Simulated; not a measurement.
# Phonon-limited resistivity of In2Au (Fm-3m), part 2 of 3

Aim: how strongly do electrons couple to phonons in In2Au (Fm-3m), and what resistivity does that give?

DFT PBEsol, scalar-relativistic, plane waves, PAW.

So far. Step 2 (Relaxation): The largest force is now zero by symmetry and the largest stress component 1.1e-4 GPa, small enough for phonons. The relaxed cell has a = 6.538 Å (conventional setting).

### 3. Lattice stability: q 2×2×2, k 4×4×4

Couplings are defined for a stable lattice alone, so phonons come first.

input.yaml reads:

```yaml
crystal:
  lattice:
    - [0.0, 3.2690591855, 3.2690591855]
    - [3.2690591855, 0.0, 3.2690591855]
    - [3.2690591855, 3.2690591855, 0.0]
  atoms:
    - { symbol: In, position: [0.25, 0.25, 0.25] }
    - { symbol: In, position: [0.75, 0.75, 0.75] }
    - { symbol: Au, position: [0.0, 0.0, 0.0] }
kpoints:
  mp_grid: { grid: [4, 4, 4] }
hamiltonian:
  xc: pbesol
scf:
  occupations: { method: methfessel_paxton, width: 0.2 }
output:
  eigenvalues: true
phonons:
  method: dfpt
  qmesh: [2, 2, 2]
  temperatures: { t_max: 1000, t_step: 50 }
  qpath:
    path:
      - [[0.0, 0.0, 0.0], [0.5, 0.0, 0.5], [0.625, 0.25, 0.625]]
      - [[0.375, 0.375, 0.75], [0.0, 0.0, 0.0], [0.5, 0.5, 0.5], [0.5, 0.25, 0.75], [0.5, 0.0, 0.5]]
    npoints: 10
```

On the command line:

```console
dft run input.yaml --threads 8 --pin off --max-ram 16384MiB --backend cpu --events-out ev --progress --plain --runs-dir out
```

Numbers of over 12 decimals in the logs are rounded to 6 here.

What it wrote:

```text
[...]
Crystal: 3 atoms, lattice volume = 69.871 Å³
Basis set: ecut = 420 eV, 1363 PW (Γ), exchange–correlation on 64×64×64 points (8 copies of the dense FFT grid, shifted against one another)
Bands: 27, of which v1, the nominal top of the filled ones, is band 23 counted from 1 (22 counted from 0)
Symmetry: 48 space group operations
k-points: 8 of 64
[...]
SCF iter   1: F=—  HF=-24058.654647 eV  |F-HF|=—  |Δ(HF+E_count)|=         —  Δρ=3.91e-3  dr2=8.15e-3  ethr=1.77e-3  ⟨swp⟩=5.6  Hψ=843  notcnv=0
[...]
SCF iter   8: F=-24058.652472 eV  HF=-24058.652472 eV  |F-HF|=3.64e-12  |Δ(HF+E_count)|=  1.82e-11  S|Δr|=    0.00e0  Δρ=2.73e-8  dr2=3.87e-13  ethr=1.00e-12  ⟨swp⟩=6.4  Hψ=997  notcnv=0
SCF 1 converged in 8 iterations: F = -24058.652472 eV  dr2 = 3.87e-13
[...]
phonons: the bands overlap, so this run is a metal and interpolates without the dipole-dipole term. If the crystal is really an insulator or semiconductor, its LO-TO splitting is missing
NSCF: frozen V_eff on 8 k-points
[...]
DFPT response loops at q = (0, 0, 0) (fractional): preconditioner auto → Kerker (q_TF=auto, 2.535 Å⁻¹) (partly filled bands, converged f_vac=0.047); β = 1.00, the filter's whole step (`scf.mixing.beta` (0.50) is not read by the response loops under this deck's `scf.mixing.preconditioner`; to damp them name `kerker` or `kerker_dos`, under which they read `scf.mixing.beta`, and type it under 1.00, their step now; both keys bind the ground state too); Broyden in place of MSR1
[...]
SCF converged after 8 iterations
Stability not checked: this state was not tested for a lower state beside it, because cold or Methfessel-Paxton smearing, or corrected tetrahedra, fill the levels in a way that the test cannot read (fill_not_monotonic; see scf.lower_state_search)
Free energy (F): -24058.652472 eV
[...]
Internal energy: -24058.648667 eV  (E = F + TS)
E sigma→0 (E₀):  -24058.651521 eV
Entropy (-TS):   -0.003805 eV (-1.268 meV/atom)
Fermi energy:    12.441793 eV
[...]
--- Band table (eV; the first three rows and the last of 8) ---
  k-point 0: bands = [... 19 lower, 7.8118, 12.7340, 15.5801, 15.5801, 15.5801, 16.2312, 16.2312, 16.2312]
  k-point 1: bands = [... 19 lower, 7.7643, 10.5227, 13.8297, 14.1318, 14.1318, 16.0954, 16.5525, 16.5525]
  k-point 2: bands = [... 19 lower, 7.8045, 7.9088, 13.3743, 13.3743, 14.1995, 15.2584, 16.1143, 16.1143]
  k-point 7: bands = [... 19 lower, 8.0231, 8.6500, 8.6500, 10.4213, 16.1094, 16.1094, 17.5162, 18.2614]
--- Phonons (Γ-DFPT): 2 representative perturbations + reference (Σ response iterations 6) ---
  ASR residual: 6.564e-5 → 0.000e0 eV/Å²; symmetrization residual: 6.104e-5 eV/Å²
  ASR residual per site (eV/Å²): 3.93e-5 3.93e-5 6.56e-5
  Γ frequencies (cm⁻¹): 0.00 0.00 0.00 117.01 117.01 117.01 130.69 130.69 130.69
--- Phonons (arbitrary-q DFPT): 3 irreducible q on the 2×2×2 mesh ---
  q = [0.0000, 0.0000, 0.0000] (star 1, of the zone-centre solve; hermiticity 2.29e-5, symmetrization 3.41e-12): -0.00 0.00 0.00 117.01 117.01 117.01 130.69 130.69 130.69
  q = [0.0000, 0.0000, -0.5000] (star 4, 2 solved perturbations on 24 of 64 k-point pairs; hermiticity 1.30e-5, symmetrization 2.60e-6): 30.30 30.30 77.61 103.15 103.15 114.03 123.03 132.12 132.12
  q = [0.0000, -0.5000, -0.5000] (star 3, 4 solved perturbations in 62 linear systems a pass and spin channel, the states on 18 of 64 k-point pairs; hermiticity 9.86e-6, symmetrization 1.87e-8): 39.16 39.16 78.80 79.48 79.48 86.87 138.58 147.90 147.90
  sum rule: each row above includes the acoustic sum rule's correction from the zone centre's row sums; it moved no ω² by more than (0.31 cm⁻¹)²
  mesh force constants: q→R imaginary residual 4.37e-17; ASR residual 6.564e-5 → 0.000e0 eV/Å²; symmetrization residual 6.217e-15 eV/Å²
  interpolated dispersion: 62 rows × 9 modes
  density of states and harmonic sums: on the 16×16×16 q-mesh, interpolated from the force constants of a 2×2×2 supercell (no non-analytic term)
  largest difference from the sums on the solved wave vectors: F 1.11e-1 eV, S 1.43e-4 and C_V 3.23e-5 eV/K
  zero-point energy: 0.051947 eV/cell   skipped modes (ω ≤ 0): 3   left out of the sums: 8.14e-5 of the cell's modes: C_V's classical limit lies that fraction below 3 k_B per atom; for a crystal, a wire or a layer, F and S can be off by more, and a phonons.interpolated_qmesh denser along its periods is the remedy for the sampling
```

Elapsed: 7.1 s, on 8 threads of Arm Neoverse V1, shared host; peak memory 0.64 GiB.

This step gave:

| Property | Result |
| --- | --- |
| zero point energy | 0.05195 eV/cell |
| share of imaginary modes in the plain interpolation between solved wavevectors | 0 |
| highest frequency, solved or plainly interpolated | 149.2 cm⁻¹ |
| Debye temperature (second moment) | 188 K |

Solved on the 2×2×2 mesh alone; all other wavevectors are interpolated. The phonon branches at the labelled points (cm⁻¹):

```
    point  branch 1  branch 2  branch 3  branch 4  branch 5  branch 6  branch 7  branch 8  branch 9
        Γ         0         0         0       117       117       117       131       131       131
  halfway        23        23        67        98        98       107       126       142       142
        X        39        39        79        80        80        87       139       148       148
  halfway        38        44        70        78        81        97       137       147       147
        U        36        54        59        78        87       110       133       143       144
jump to K        36        54        59        78        87       110       133       143       144
  halfway        24        26        68        95       105       114       126       133       141
        Γ         0         0         0       117       117       117       131       131       131
  halfway        20        20        61       101       111       111       131       131       136
        L        30        30        78       103       103       114       123       132       132
  halfway        34        41        70        87        93       119       126       135       141
        W        44        55        55        77        80       125       125       136       149
  halfway        42        44        67        78        80       104       137       142       149
        X        39        39        79        80        80        87       139       148       148
```

The phonon branches as a text plot (rows in cm⁻¹):

```
    146 |       ************                           **********
    140 |   ****    ****  **********                 **      ****
    134 |***     ***    *** **********************************
    127 | **   **          * **** ****         **  *********
    121 |  ****             *    ****            **   ***  *
    115 |*** **            * ** *   ********     *****      *
    109 |   *  *         **    *  ***     * *** *            *
    103 |    **         *    ** **         ** ******          *
     96 |      **      *    *   *            *     ****
     90 |       **    *    *   *                     * *       **
     84 |         **** **** ***                       ****
     78 |       **  ********                  *******   *********
     71 |              *     ***             *       **       *
     65 |      *        *   *   *                      **    *
     59 |    **          ***     *          *            * **
     53 |                ***               *             ***
     47 |   *          **   *     **                   ** ****
     40 |           *****    **           *          ** **  *****
     34 |        ***     ****  *    *              *****
     28 |  *    *            ****        *    ******
     22 |      *                **          **
     16 | * ***                   ** *  *  *
      9 |  *                        *    **
      3 |**                          ****
         Γ           X  U|K            Γ         L        W     X
```

Lowest modes at the softest wavevector of the mesh. Modes at q = (0.000, 0.000, 0.500), with each element's share of the kinetic energy:

```
mode  frequency (cm⁻¹)  In %  Au %
   1              30.3    36    64
   2              30.3    36    64
   3              77.6    29    71
   4             103.1   100     0
   5             103.1   100     0
   6             114.0   100     0
```

Displacements in mode 1 (30.3 cm⁻¹), the largest set to 1, in the home cell:
```
In1  0.06  0.63  0.69
In2 -0.06 -0.63 -0.69
Au3  0.08  0.92  1.00
```

Displacements in mode 6 (114.0 cm⁻¹), the largest set to 1, in the home cell:
```
In1 -1.00 -1.00  1.00
In2 -1.00 -1.00  1.00
Au3  0.00  0.00  0.00
```

Among the solved wavevectors the lowest mode, translations apart, is 30.3 cm⁻¹, so these are real on this k mesh.

### 4. Electron–phonon run: q 2×2×2, k 4×4×4, scattering 8×8×8

A first run on coarse meshes.

Changes to input.yaml since step 3:

```diff
@@ -26 +26,6 @@
     npoints: 10
+  electrical_resistivity:
+    mesh: [8, 8, 8]
+    temperatures: [20.0, 50.0, 80.0, 100.0, 150.0, 200.0, 273.0, 300.0, 400.0, 500.0, 600.0, 800.0]
+  superconductivity: { mesh: [8, 8, 8], eliashberg_equations: false }
+  electron_occupations: "off"
```

What it wrote:

```text
[...]
Crystal: 3 atoms, lattice volume = 69.871 Å³
Basis set: ecut = 420 eV, 1363 PW (Γ), exchange–correlation on 64×64×64 points (8 copies of the dense FFT grid, shifted against one another)
Bands: 27, of which v1, the nominal top of the filled ones, is band 23 counted from 1 (22 counted from 0)
Symmetry: 48 space group operations
k-points: 8 of 64
[...]
SCF iter   1: F=—  HF=-24058.654647 eV  |F-HF|=—  |Δ(HF+E_count)|=         —  Δρ=3.91e-3  dr2=8.15e-3  ethr=1.77e-3  ⟨swp⟩=5.6  Hψ=843  notcnv=0
[...]
SCF iter   8: F=-24058.652472 eV  HF=-24058.652472 eV  |F-HF|=3.64e-12  |Δ(HF+E_count)|=  1.82e-11  S|Δr|=    0.00e0  Δρ=2.73e-8  dr2=3.87e-13  ethr=1.00e-12  ⟨swp⟩=6.4  Hψ=997  notcnv=0
SCF 1 converged in 8 iterations: F = -24058.652472 eV  dr2 = 3.87e-13
[...]
SCF iter   1: F=—  HF=-24058.654647 eV  |F-HF|=—  |Δ(HF+E_count)|=         —  Δρ=3.91e-3  dr2=8.15e-3  ethr=1.77e-3  ⟨swp⟩=5.6  Hψ=843  notcnv=0
[...]
SCF iter   8: F=-24058.652472 eV  HF=-24058.652472 eV  |F-HF|=7.28e-12  |Δ(HF+E_count)|=  1.82e-11  S|Δr|=    0.00e0  Δρ=2.73e-8  dr2=3.87e-13  ethr=1.00e-12  ⟨swp⟩=3.0  Hψ=484  notcnv=0
SCF 2 converged in 8 iterations: F = -24058.652472 eV  dr2 = 3.87e-13
[...]
SCF converged after 8 iterations
[...]
Free energy (F): -24058.652472 eV
[...]
Internal energy: -24058.648667 eV  (E = F + TS)
E sigma→0 (E₀):  -24058.651521 eV
Entropy (-TS):   -0.003805 eV (-1.268 meV/atom)
Fermi energy:    12.441793 eV
[...]
--- Band table (eV; the first three rows and the last of 8) ---
  k-point 0: bands = [... 19 lower, 7.8118, 12.7340, 15.5801, 15.5801, 15.5801, 16.2312, 16.2312, 16.2312]
  k-point 1: bands = [... 19 lower, 7.7643, 10.5227, 13.8297, 14.1318, 14.1318, 16.0954, 16.5525, 16.5525]
  k-point 2: bands = [... 19 lower, 7.8045, 7.9088, 13.3743, 13.3743, 14.1995, 15.2584, 16.1143, 16.1143]
  k-point 7: bands = [... 19 lower, 8.0231, 8.6500, 8.6500, 10.4213, 16.1094, 16.1094, 17.5162, 18.2614]
[...]
ASR residual: 1.288e-5 → 0.000e0 eV/Å²; symmetrization residual: 3.972e-7 eV/Å²
  ASR residual per site (eV/Å²): 2.55e-6 2.55e-6 1.29e-5
  Γ frequencies (cm⁻¹): 0.00 0.00 0.00 117.01 117.01 117.01 130.69 130.69 130.69
--- Phonons (arbitrary-q DFPT): 3 irreducible q on the 2×2×2 mesh ---
[...]
interpolated dispersion: 62 rows × 9 modes
[...]
--- Electrical resistivity: potentials and phonons of a 2×2×2 supercell ---
  scattering by harmonic phonons alone, with no dipole-dipole term; scattering by other electrons, impurities, surfaces and spin disorder is left out, and so is spin–orbit coupling
  the resistivity is that of a variational response, whose dependence on the energy is improved iteratively
  at the Fermi level of each mesh (of a tensor a third of its trace):
           mesh   spin    states/(eV spin)  plasma energy (eV)         λ      λ_tr    ħω_log (meV)
          8×8×8                     0.5292              6.4302    0.5570    0.4933           5.518
          4×4×4                     0.4258              4.9675    0.4130    0.3810           6.842
  resistivity on the deck's mesh, µΩ·cm:
     T (K)       trace/3  mesh converged            xx            yy            zz    lowest order   relaxation time
     20.00     3.2244e-1             yes     3.2244e-1     3.2244e-1     3.2244e-1       4.0271e-1         3.7988e-1
     50.00      1.6388e0              no      1.6388e0      1.6388e0      1.6388e0        1.7967e0          1.8096e0
     80.00      3.1700e0              no      3.1700e0      3.1700e0      3.1700e0        3.3543e0          3.4766e0
    100.00      4.1766e0              no      4.1766e0      4.1766e0      4.1766e0        4.3791e0          4.5740e0
    150.00      6.6080e0              no      6.6080e0      6.6080e0      6.6080e0        6.8700e0          7.2286e0
    200.00      8.9563e0              no      8.9563e0      8.9563e0      8.9563e0        9.2867e0          9.7974e0
    273.00      1.2293e1              no      1.2293e1      1.2293e1      1.2293e1        1.2727e1          1.3456e1
    300.00      1.3507e1              no      1.3507e1      1.3507e1      1.3507e1        1.3979e1          1.4789e1
    400.00      1.7942e1              no      1.7942e1      1.7942e1      1.7942e1        1.8555e1          1.9667e1
    500.00      2.2315e1              no      2.2315e1      2.2315e1      2.2315e1        2.3071e1          2.4486e1
    600.00      2.6677e1              no      2.6677e1      2.6677e1      2.6677e1        2.7561e1          2.9291e1
    800.00      3.5354e1              no      3.5354e1      3.5354e1      3.5354e1        3.6512e1          3.8852e1
  mean free path at 20 K (of a tensor a third of its trace): 528 nm by what each carries, 408 by the Fermi surface alone
  Hall coefficient in a weak field at 20 K (a third of the trace): 3.464e-10 m³/C (how far it moves between the two finest meshes is not known); by each state's relaxation time: 3.672e-10 m³/C; by a constant relaxation time: 2.285e-11 m³/C
[...]
the resistivity times a path that all electrons share, by the Fermi surface of the deck's mesh alone (a third of the trace): 1.315e-15 Ω·m²
  not converged in the mesh (λ; λ_tr; the resistivity at 50 K by 15.80 %; the resistivity at 80 K by 23.56 %; the resistivity at 100 K by 25.86 %; the resistivity at 150 K by 28.55 %; the resistivity at 200 K by 30.13 %; the resistivity at 273 K by 32.38 %; the resistivity at 300 K by 33.29 %; the resistivity at 400 K by 36.44 %; the resistivity at 500 K by 39.97 %; the resistivity at 600 K by 42.74 %; the resistivit [...]
  vibrations of 8 cells: unjudged by the run; compare a larger repeat
  the changes of the potential over all sites missed a rigid shift's by 0.00 % (the site terms' by 0.08 %)
  between the force constants' wavevectors the phonons are obtained by Fourier interpolation alone: phonons.electron_occupations is off
--- Superconductivity: potentials and phonons of a 2×2×2 supercell ---
  pairing by harmonic phonons, in the closed forms alone; spin fluctuations are left out, and so is spin–orbit coupling
           mesh         λ    ħω_log (meV)  μ* declared at (meV)
          8×8×8    0.5570           5.518                8.887
          4×4×4    0.4130           6.842               10.043
  λ by the species' shares of the modes' patterns: In 0.2967, Au 0.2603
  transition temperature on the deck's mesh (K), isotropic and anisotropic, restricted to the Fermi surface (FSR) and over the full bandwidth (FBW), and the last with the density of states resolved in a narrower window:
        μ*   McMillan   Allen–Dynes      iso. FSR      iso. FBW    aniso. FSR    aniso. FBW  narrow window
      0.08      1.453         1.502             -             -             -             -              -
      0.10      1.155         1.190             -             -             -             -              -
      0.12      0.890         0.914             -             -             -             -              -
      0.13      0.771         0.791             -             -             -             -              -
      0.14      0.660         0.677             -             -             -             -              -
      0.16      0.467         0.478             -             -             -             -              -
      0.20      0.193         0.196             -             -             -             -              -
  not judged without the Eliashberg equations: between neighbouring meshes, the two finest first, λ moves by 25.86 %
  vibrations of 8 cells: unjudged by the run; compare a larger repeat
[...]
```

The job ended after 18 s (8 threads; peak memory 0.85 GiB).

This step gave:

```yaml
resistivity_at_300_k: 13.51 μΩ cm
coupling_constant_lambda: 0.557
density_of_states_at_the_fermi_level: 0.5292 states/eV a spin and cell
log_mean_phonon_energy_omega_log: 5.518 meV
transport_coupling_constant_lambda_tr: 0.4933, 0.4933, 0.4933 (xx, yy, zz)
drude_plasma_energy: 6.43, 6.43, 6.43 eV (xx, yy, zz)
resistivity_times_mean_free_path: 13.15, 13.15, 13.15 × 10⁻¹⁶ Ω m² (xx, yy, zz)
second_moment_phonon_energy_omega: 8.887 meV
```

Phonon-limited, linearised Boltzmann equation on a 8x8x8 mesh. Table of resistivity, along x by temperature:

```
temperature (K)  resistivity, along x (μΩ cm)
             20                         0.322
             50                          1.64
             80                          3.17
            100                          4.18
            150                          6.61
            200                          8.96
            273                          12.3
            300                          13.5
            400                          17.9
            500                          22.3
            600                          26.7
            800                          35.4
```

By its own test the run is not converged in the mesh. λ = 0.557 and 13.5 μΩ cm at 300 K. The run's own test puts 33 % between its two finest meshes on the component of the resistivity at 300 K that moves most, so it is not converged. By the run's own test λ moves by 26 % between its two finest scattering meshes.

(Part 2 of 3 ends here.)

[Logs are printed without paths, hosts, clocks, repeated set-up lines and the standing remarks that a program may print on its own settings, such as how far it seeks lower states.]

[Hosts, paths, dates, database ids (printed as entryN), source tags and the programs' standing remarks are cut or masked in the printed files.]
